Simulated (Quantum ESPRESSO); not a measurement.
# 1T-PtSSe, 1 layer: a series in biaxial strain, part 6 of 9

Aim: how the results for 1T-PtSSe, 1 layer change with biaxial strain.

Quantum ESPRESSO 7.5; plane-wave DFT, PBE, GBRV ultrasoft pseudopotentials.

So far. Step 8 (Bands along a path, -4 %): Along this path the valence top lies between Γ and M and the conduction bottom between K and Γ.

### 9. Relaxing the ions, -3 %

Level of this step: plane-wave DFT, PBE, GBRV ultrasoft pseudopotentials (Quantum ESPRESSO 7.5).

File m1.relax.in:

```
&control
  prefix = 'm1.relax'
  outdir = './out'
  pseudo_dir = './pseudo'
  nstep = 40
  forc_conv_thr = 0.0003
  calculation = 'relax'
  tstress = .true.
/
&system
  ibrav = 0
  nat = 3
  ntyp = 3
  ecutwfc = 50
  ecutrho = 250
  occupations = 'smearing'
  smearing = 'fd'
  degauss = 0.002
/
&electrons
  conv_thr = 1e-09
  mixing_beta = 0.4
  electron_maxstep = 120
  mixing_mode = 'plain'
/
&ions
/
ATOMIC_SPECIES
  Se  78.9710  se_pbe_v1.uspp.F.UPF
  Pt  195.0840  pt_pbe_v1.4.uspp.F.UPF
  S   32.0600  s_pbe_v1.4.uspp.F.UPF
CELL_PARAMETERS angstrom
  3.54826278778000 0.00000000000000 0.00000000000000
  -1.77413139389000 3.07288571352000 0.00000000000000
  0.00000000000000 0.00000000000000 17.12240764700000
ATOMIC_POSITIONS crystal
  Se  0.666666666700 0.333333333300 0.427764276800
  Pt  0.000000000000 0.000000000000 0.505791195300
  S   0.333333333300 0.666666666700 0.576184783900
K_POINTS automatic
  12 12 1 0 0 0
```

The run is started by

```sh
OMP_NUM_THREADS=1 mpirun -n 4 pw.x -nk 4 -in m1.relax.in > m1.relax.out
```

The log of the run:

```text
[banner, memory and clock lines left out]
Program PWSCF v.7.5 starts
[...]
Message from routine setup:
[...]
number of electrons       =        28.00
     number of Kohn-Sham states=           18
     kinetic-energy cutoff     =      50.0000  Ry
     charge density cutoff     =     250.0000  Ry
[...]
number of k points=    19  Fermi-Dirac smearing, width (Ry)=  0.0020
[...]
Dense  grid:    84103 G-vectors     FFT dimensions: (  36,  36, 180)
[...]
negative rho (up, down):  1.882E-01 0.000E+00
     Starting wfcs are   20 randomized atomic wfcs
[...]
negative rho (up, down):  1.765E-01 0.000E+00
[...]
estimated scf accuracy    <       1.95935972 Ry
[...]
negative rho (up, down):  1.780E-01 0.000E+00
[...]
estimated scf accuracy    <       1.11392601 Ry
[...]
negative rho (up, down):  1.762E-01 0.000E+00
[...]
estimated scf accuracy    <       0.02130489 Ry
[...]
negative rho (up, down):  1.755E-01 0.000E+00
[...]
estimated scf accuracy    <       0.05014850 Ry
[...]
negative rho (up, down):  1.746E-01 0.000E+00
[...]
estimated scf accuracy    <       0.00600515 Ry
[...]
negative rho (up, down):  1.745E-01 0.000E+00
[...]
estimated scf accuracy    <       0.00243697 Ry
[...]
negative rho (up, down):  1.746E-01 0.000E+00
[...]
estimated scf accuracy    <       0.00004571 Ry
[...]
negative rho (up, down):  1.746E-01 0.000E+00
[...]
estimated scf accuracy    <       0.00000478 Ry
[...]
negative rho (up, down):  1.746E-01 0.000E+00
[...]
estimated scf accuracy    <       0.00000120 Ry
[...]
negative rho (up, down):  1.746E-01 0.000E+00
[...]
estimated scf accuracy    <       0.00000007 Ry
[...]
negative rho (up, down):  1.746E-01 0.000E+00
[...]
estimated scf accuracy    <       0.00000003 Ry
[...]
negative rho (up, down):  1.746E-01 0.000E+00
[...]
the Fermi energy is    -0.3430 ev
!    total energy              =    -278.46790168 Ry
     estimated scf accuracy    <          2.8E-10 Ry
     smearing contrib. (-TS)   =      -0.00000000 Ry
     internal energy E=F+TS    =    -278.46790168 Ry
[...]
one-electron contribution =    -933.41208881 Ry
     hartree contribution      =     470.53456195 Ry
     xc contribution           =     -95.11256188 Ry
     ewald contribution        =     279.52218705 Ry
     convergence has been achieved in  12 iterations
     negative rho (up, down):  1.746E-01 0.000E+00
[...]
Total force =     0.046923     Total SCF correction =     0.000068
[...]
negative rho (up, down):  1.746E-01 0.000E+00
[...]
negative rho (up, down):  1.748E-01 0.000E+00
[...]
negative rho (up, down):  1.748E-01 0.000E+00
[...]
estimated scf accuracy    <       0.00004874 Ry
[...]
negative rho (up, down):  1.748E-01 0.000E+00
[...]
estimated scf accuracy    <       0.00003712 Ry
[...]
negative rho (up, down):  1.748E-01 0.000E+00
[...]
estimated scf accuracy    <       0.00003053 Ry
[...]
negative rho (up, down):  1.749E-01 0.000E+00
[...]
estimated scf accuracy    <       0.00000837 Ry
[...]
negative rho (up, down):  1.749E-01 0.000E+00
[...]
estimated scf accuracy    <       0.00000020 Ry
[...]
negative rho (up, down):  1.749E-01 0.000E+00
[...]
estimated scf accuracy    <       0.00000007 Ry
[...]
negative rho (up, down):  1.749E-01 0.000E+00
[...]
estimated scf accuracy    <          2.3E-09 Ry
[...]
negative rho (up, down):  1.749E-01 0.000E+00
[...]
the Fermi energy is    -0.1425 ev
!    total energy              =    -278.46977981 Ry
     estimated scf accuracy    <          3.1E-10 Ry
     smearing contrib. (-TS)   =      -0.00000000 Ry
     internal energy E=F+TS    =    -278.46977981 Ry
[...]
one-electron contribution =    -929.71927844 Ry
     hartree contribution      =     468.71573425 Ry
     xc contribution           =     -95.08723893 Ry
     ewald contribution        =     277.62100332 Ry
     convergence has been achieved in   8 iterations
     negative rho (up, down):  1.749E-01 0.000E+00
[...]
Total force =     0.033291     Total SCF correction =     0.000050
[...]
negative rho (up, down):  1.749E-01 0.000E+00
[...]
negative rho (up, down):  1.755E-01 0.000E+00
[...]
negative rho (up, down):  1.756E-01 0.000E+00
[...]
estimated scf accuracy    <       0.00005616 Ry
[...]
negative rho (up, down):  1.756E-01 0.000E+00
[...]
estimated scf accuracy    <       0.00002438 Ry
[...]
negative rho (up, down):  1.756E-01 0.000E+00
[...]
estimated scf accuracy    <       0.00000695 Ry
[...]
negative rho (up, down):  1.756E-01 0.000E+00
[...]
estimated scf accuracy    <       0.00000040 Ry
[...]
negative rho (up, down):  1.756E-01 0.000E+00
[...]
estimated scf accuracy    <       0.00000133 Ry
[...]
negative rho (up, down):  1.756E-01 0.000E+00
[...]
estimated scf accuracy    <       0.00000006 Ry
[...]
negative rho (up, down):  1.756E-01 0.000E+00
[...]
estimated scf accuracy    <          1.8E-09 Ry
[...]
negative rho (up, down):  1.756E-01 0.000E+00
[...]
estimated scf accuracy    <          4.4E-10 Ry
[...]
negative rho (up, down):  1.756E-01 0.000E+00
[...]
the Fermi energy is    -0.1871 ev
!    total energy              =    -278.47115772 Ry
     estimated scf accuracy    <          1.9E-11 Ry
     smearing contrib. (-TS)   =      -0.00000000 Ry
     internal energy E=F+TS    =    -278.47115772 Ry
[...]
one-electron contribution =    -925.48966064 Ry
     hartree contribution      =     466.63162686 Ry
     xc contribution           =     -95.05892018 Ry
     ewald contribution        =     275.44579624 Ry
     convergence has been achieved in   9 iterations
     negative rho (up, down):  1.756E-01 0.000E+00
[...]
Total force =     0.018647     Total SCF correction =     0.000015
[...]
negative rho (up, down):  1.756E-01 0.000E+00
[...]
negative rho (up, down):  1.760E-01 0.000E+00
[...]
negative rho (up, down):  1.760E-01 0.000E+00
[...]
estimated scf accuracy    <       0.00009327 Ry
[...]
negative rho (up, down):  1.760E-01 0.000E+00
[...]
estimated scf accuracy    <       0.00006092 Ry
[...]
negative rho (up, down):  1.760E-01 0.000E+00
[...]
estimated scf accuracy    <       0.00005251 Ry
[...]
negative rho (up, down):  1.761E-01 0.000E+00
[...]
estimated scf accuracy    <       0.00002806 Ry
[...]
negative rho (up, down):  1.761E-01 0.000E+00
[...]
estimated scf accuracy    <       0.00000038 Ry
[...]
negative rho (up, down):  1.761E-01 0.000E+00
[...]
estimated scf accuracy    <       0.00000015 Ry
[...]
negative rho (up, down):  1.761E-01 0.000E+00
[...]
estimated scf accuracy    <          3.3E-09 Ry
[...]
negative rho (up, down):  1.761E-01 0.000E+00
[...]
estimated scf accuracy    <          1.0E-09 Ry
[...]
negative rho (up, down):  1.761E-01 0.000E+00
[...]
the Fermi energy is     0.0001 ev
!    total energy              =    -278.47181213 Ry
     estimated scf accuracy    <          2.5E-11 Ry
     smearing contrib. (-TS)   =      -0.00000000 Ry
     internal energy E=F+TS    =    -278.47181213 Ry
[...]
one-electron contribution =    -920.08180111 Ry
     hartree contribution      =     463.96635168 Ry
     xc contribution           =     -95.02365140 Ry
     ewald contribution        =     272.66728871 Ry
     convergence has been achieved in   9 iterations
     negative rho (up, down):  1.761E-01 0.000E+00
[...]
Total force =     0.001346     Total SCF correction =     0.000013
[...]
negative rho (up, down):  1.761E-01 0.000E+00
[...]
negative rho (up, down):  1.759E-01 0.000E+00
[...]
negative rho (up, down):  1.759E-01 0.000E+00
[...]
estimated scf accuracy    <       0.00000056 Ry
[...]
negative rho (up, down):  1.759E-01 0.000E+00
[...]
estimated scf accuracy    <       0.00000210 Ry
[...]
negative rho (up, down):  1.759E-01 0.000E+00
[...]
estimated scf accuracy    <       0.00000016 Ry
[...]
negative rho (up, down):  1.759E-01 0.000E+00
[...]
estimated scf accuracy    <       0.00000004 Ry
[...]
negative rho (up, down):  1.759E-01 0.000E+00
[...]
estimated scf accuracy    <          2.0E-09 Ry
[...]
negative rho (up, down):  1.759E-01 0.000E+00
[...]
estimated scf accuracy    <          4.9E-10 Ry
[...]
negative rho (up, down):  1.759E-01 0.000E+00
[...]
the Fermi energy is    -0.0014 ev
!    total energy              =    -278.47181433 Ry
     estimated scf accuracy    <          2.3E-11 Ry
     smearing contrib. (-TS)   =      -0.00000000 Ry
     internal energy E=F+TS    =    -278.47181433 Ry
[...]
one-electron contribution =    -919.82416157 Ry
     hartree contribution      =     463.83941890 Ry
     xc contribution           =     -95.02203349 Ry
     ewald contribution        =     272.53496183 Ry
     convergence has been achieved in   7 iterations
     negative rho (up, down):  1.759E-01 0.000E+00
[...]
Total force =     0.000515     Total SCF correction =     0.000015
[...]
negative rho (up, down):  1.759E-01 0.000E+00
[...]
negative rho (up, down):  1.759E-01 0.000E+00
[...]
negative rho (up, down):  1.759E-01 0.000E+00
[...]
estimated scf accuracy    <       0.00000012 Ry
[...]
negative rho (up, down):  1.759E-01 0.000E+00
[...]
estimated scf accuracy    <       0.00000064 Ry
[...]
negative rho (up, down):  1.759E-01 0.000E+00
[...]
estimated scf accuracy    <       0.00000002 Ry
[...]
negative rho (up, down):  1.759E-01 0.000E+00
[...]
estimated scf accuracy    <          3.6E-09 Ry
[...]
negative rho (up, down):  1.759E-01 0.000E+00
[...]
estimated scf accuracy    <          3.9E-10 Ry
[...]
negative rho (up, down):  1.759E-01 0.000E+00
[...]
estimated scf accuracy    <          3.8E-11 Ry
[...]
negative rho (up, down):  1.759E-01 0.000E+00
[...]
the Fermi energy is    -0.0009 ev
!    total energy              =    -278.47181456 Ry
     estimated scf accuracy    <          3.0E-12 Ry
     smearing contrib. (-TS)   =      -0.00000000 Ry
     internal energy E=F+TS    =    -278.47181456 Ry
[...]
one-electron contribution =    -919.79830852 Ry
     hartree contribution      =     463.82667005 Ry
     xc contribution           =     -95.02188812 Ry
     ewald contribution        =     272.52171204 Ry
     convergence has been achieved in   7 iterations
     negative rho (up, down):  1.759E-01 0.000E+00
[...]
Total force =     0.000172     Total SCF correction =     0.000003
[...]
negative rho (up, down):  1.759E-01 0.000E+00
[...]
```

Run time: 2.9 min. Hardware: 4 MPI ranks of Arm Neoverse N1, shared host; peak memory 0.65 GiB; 12 min of CPU time.

The steps of the relaxation:

```tsv
step	energy less that of the first step (eV)	largest force (eV/Å)
1	0.0000	0.9188
2	-0.0256	0.6321
3	-0.0443	0.3412
4	-0.0532	0.0266
5	-0.0532	0.0108
6	-0.0532	0.0035
```

The atoms that moved most (Å):

```tsv
atom	dx	dy	dz	length
Se1	0.000	0.000	-0.067	0.067
S3	0.000	0.000	0.061	0.061
Pt2	0.000	0.000	0.006	0.006
```

Final coordinates:

```xyz
3
Lattice="3.5483 0.0000 0.0000 -1.7741 3.0729 0.0000 0.0000 0.0000 17.1224" Properties=species:S:1:pos:R:3
Se    1.7741    1.0243    7.2578
Pt    0.0000    0.0000    8.6659
S     0.0000    2.0486    9.9267
```

The relaxation lowers the energy by 18 meV an atom.

Read from the output:

* free energy: -3788.8021 eV
* Fermi energy: -9.00e-4 eV

### 10. Ground state, -3 %

File m1.scf.in:

```
&control
  prefix = 'm1.scf'
  outdir = './out'
  pseudo_dir = './pseudo'
  calculation = 'scf'
  tprnfor = .true.
  tefield = .true.
  dipfield = .true.
/
&system
  ibrav = 0
  nat = 3
  ntyp = 3
  ecutwfc = 40
  ecutrho = 200
  occupations = 'smearing'
  smearing = 'fd'
  degauss = 0.002
  edir = 3
  emaxpos = 0.97
  eopreg = 0.04
  eamp = 0.0
  nbnd = 18
/
&electrons
  conv_thr = 1e-09
  mixing_beta = 0.4
  electron_maxstep = 120
  mixing_mode = 'plain'
/
ATOMIC_SPECIES
  Se  78.9710  se_pbe_v1.uspp.F.UPF
  Pt  195.0840  pt_pbe_v1.4.uspp.F.UPF
  S   32.0600  s_pbe_v1.4.uspp.F.UPF
CELL_PARAMETERS angstrom
  3.54826278778000 0.00000000000000 0.00000000000000
  -1.77413139389000 3.07288571352000 0.00000000000000
  0.00000000000000 0.00000000000000 17.12240764700000
ATOMIC_POSITIONS crystal
  Se  0.666666666700 0.333333333300 0.423875199800
  Pt  0.000000000000 0.000000000000 0.506113803300
  S   0.333333333300 0.666666666700 0.579751252900
K_POINTS automatic
  12 12 1 0 0 0
```

The run is started by

```sh
OMP_NUM_THREADS=1 mpirun -n 4 pw.x -nk 4 -in m1.scf.in > m1.scf.out
```

The log of the run:

```text
[banner, memory and clock lines left out]
Program PWSCF v.7.5 starts
[...]
number of electrons       =        28.00
     number of Kohn-Sham states=           18
     kinetic-energy cutoff     =      40.0000  Ry
     charge density cutoff     =     200.0000  Ry
[...]
number of k points=    74  Fermi-Dirac smearing, width (Ry)=  0.0020
[...]
Dense  grid:    59929 G-vectors     FFT dimensions: (  32,  32, 150)
[...]
negative rho (up, down):  1.820E-01 0.000E+00
[...]
Starting wfcs are   20 randomized atomic wfcs
[...]
negative rho (up, down):  1.707E-01 0.000E+00
[...]
estimated scf accuracy    <       1.99343016 Ry
[...]
negative rho (up, down):  1.723E-01 0.000E+00
[...]
estimated scf accuracy    <       1.31981797 Ry
[...]
negative rho (up, down):  1.709E-01 0.000E+00
[...]
estimated scf accuracy    <       0.02081071 Ry
[...]
negative rho (up, down):  1.708E-01 0.000E+00
[...]
estimated scf accuracy    <       0.11526338 Ry
[...]
negative rho (up, down):  1.703E-01 0.000E+00
[...]
estimated scf accuracy    <       0.00624799 Ry
[...]
negative rho (up, down):  1.703E-01 0.000E+00
[...]
estimated scf accuracy    <       0.00238749 Ry
[...]
negative rho (up, down):  1.703E-01 0.000E+00
[...]
estimated scf accuracy    <       0.00021354 Ry
[...]
negative rho (up, down):  1.703E-01 0.000E+00
[...]
estimated scf accuracy    <       0.00002093 Ry
[...]
negative rho (up, down):  1.704E-01 0.000E+00
[...]
estimated scf accuracy    <       0.00000038 Ry
[...]
negative rho (up, down):  1.704E-01 0.000E+00
[...]
estimated scf accuracy    <       0.00000029 Ry
[...]
negative rho (up, down):  1.704E-01 0.000E+00
[...]
estimated scf accuracy    <       0.00000007 Ry
[...]
negative rho (up, down):  1.704E-01 0.000E+00
[...]
Total length         31.0624 bohr
[...]
estimated scf accuracy    <          2.4E-09 Ry
[...]
negative rho (up, down):  1.704E-01 0.000E+00
[...]
Computed dipole along edir(3) :
        Dipole               -0.0829 Ry au,         -0.2106 Debye
        Dipole field         -0.0008 Ry au,
        Potential amp.        0.0513 Ry
        Total length         31.0624 bohr
[...]
the Fermi energy is    -0.0758 ev
!    total energy              =    -278.47017169 Ry
     estimated scf accuracy    <          2.7E-10 Ry
     smearing contrib. (-TS)   =      -0.00000000 Ry
     internal energy E=F+TS    =    -278.47017169 Ry
[...]
one-electron contribution =    -919.78016929 Ry
     hartree contribution      =     463.81183629 Ry
     xc contribution           =     -95.02361914 Ry
     ewald contribution        =     272.52171197 Ry
     electric field correction =       0.00006848 Ry
     convergence has been achieved in  13 iterations
     negative rho (up, down):  1.704E-01 0.000E+00
[...]
Total force =     0.000060     Total SCF correction =     0.000046
[...]
```

Elapsed: 94 s, on 4 MPI ranks; peak memory 0.59 GiB; 6.3 min of CPU time.

Numbers from this step:

| Quantity | Value |
| --- | --- |
| free energy | -3788.7797 eV |
| Fermi energy | -0.0758 eV |
| dipole along the normal | -0.04385 e·Å |
| valence top, on the run's zero | -0.9175 eV |
| conduction bottom, on the run's zero | 0.5708 eV |
| gap by band count | 1.488 eV |

### 11. Self-consistent run, -3 %

Level of this step: plane-wave DFT, PBE, PseudoDojo fully relativistic norm-conserving pseudopotentials (Quantum ESPRESSO 7.5).

File m1.soc.in:

```
&control
  prefix = 'm1.soc'
  outdir = './out'
  pseudo_dir = './pseudo'
  calculation = 'scf'
  tprnfor = .true.
/
&system
  ibrav = 0
  nat = 3
  ntyp = 3
  ecutwfc = 78
  ecutrho = 312
  occupations = 'smearing'
  smearing = 'fd'
  degauss = 0.002
  noncolin = .true.
  lspinorb = .true.
  nbnd = 46
/
&electrons
  conv_thr = 1e-07
  mixing_beta = 0.4
  electron_maxstep = 120
  mixing_mode = 'plain'
/
ATOMIC_SPECIES
  Se  78.9710  Se.dojo-fr-pbe-0.4-standard.upf
  Pt  195.0840  Pt.dojo-fr-pbe-0.4-standard.upf
  S   32.0600  S.dojo-fr-pbe-0.4-standard.upf
CELL_PARAMETERS angstrom
  3.54826278778000 0.00000000000000 0.00000000000000
  -1.77413139389000 3.07288571352000 0.00000000000000
  0.00000000000000 0.00000000000000 17.12240764700000
ATOMIC_POSITIONS crystal
  Se  0.666666666700 0.333333333300 0.423875199800
  Pt  0.000000000000 0.000000000000 0.506113803300
  S   0.333333333300 0.666666666700 0.579751252900
K_POINTS automatic
  6 6 1 0 0 0
```

The run is started by

```sh
OMP_NUM_THREADS=1 mpirun -n 4 pw.x -nk 2 -in m1.soc.in > m1.soc.out
```

The log of the run:

```text
[banner, memory and clock lines left out]
Program PWSCF v.7.5 starts
[...]
Message from routine setup:
[...]
number of electrons       =        40.00
     number of Kohn-Sham states=           46
     kinetic-energy cutoff     =      78.0000  Ry
     charge density cutoff     =     312.0000  Ry
[...]
number of k points=     7  Fermi-Dirac smearing, width (Ry)=  0.0020
[...]
Dense  grid:   117223 G-vectors     FFT dimensions: (  40,  40, 192)
[...]
negative rho (up, down):  4.099E-05 0.000E+00
     Starting wfcs are   46 randomized atomic wfcs
[...]
negative rho (up, down):  9.495E-06 0.000E+00
[...]
estimated scf accuracy    <       0.39665298 Ry
[...]
negative rho (up, down):  6.260E-06 0.000E+00
[...]
estimated scf accuracy    <       0.37682722 Ry
[...]
negative rho (up, down):  5.016E-06 0.000E+00
[...]
estimated scf accuracy    <       0.11703068 Ry
[...]
negative rho (up, down):  6.994E-07 0.000E+00
[...]
estimated scf accuracy    <       0.00768319 Ry
[...]
negative rho (up, down):  1.078E-08 0.000E+00
[...]
estimated scf accuracy    <       0.00172886 Ry
[...]
estimated scf accuracy    <       0.00009414 Ry
[...]
estimated scf accuracy    <       0.00000431 Ry
[...]
estimated scf accuracy    <       0.00000114 Ry
[...]
the Fermi energy is     0.4141 ev
!    total energy              =    -526.20485510 Ry
     estimated scf accuracy    <       0.00000007 Ry
     smearing contrib. (-TS)   =      -0.00000000 Ry
     internal energy E=F+TS    =    -526.20485510 Ry
[...]
one-electron contribution =   -1938.97507388 Ry
     hartree contribution      =     965.39369915 Ry
     xc contribution           =    -102.41383117 Ry
     ewald contribution        =     549.79035080 Ry
     convergence has been achieved in   9 iterations
[...]
Total force =     0.001695     Total SCF correction =     0.001341
[...]
```

Run time: 94 s. Hardware: 4 MPI ranks; peak memory 0.94 GiB.

Numbers from this step:

```
free energy                          : -7159.3818 eV
Fermi energy                         : 0.4141 eV
valence top, on the run's zero       : -0.3426 eV
conduction bottom, on the run's zero : 1.163 eV
gap by band count                    : 1.506 eV
```

(Part 6 of 9 ends here.)

[Logs are printed without paths, hosts, clocks, repeated set-up lines and the standing remarks that a program may print on its own settings, such as how far it seeks lower states.]

[Hosts, paths, dates, database ids (printed as entryN), source tags and the programs' standing remarks are cut or masked in the printed files.]

[Maps of the electrostatic potential energy from the unnamed code leave out the sawtooth potential of an applied field or a dipole correction, so their vacuum need not be flat; planar profiles and work functions include it.]
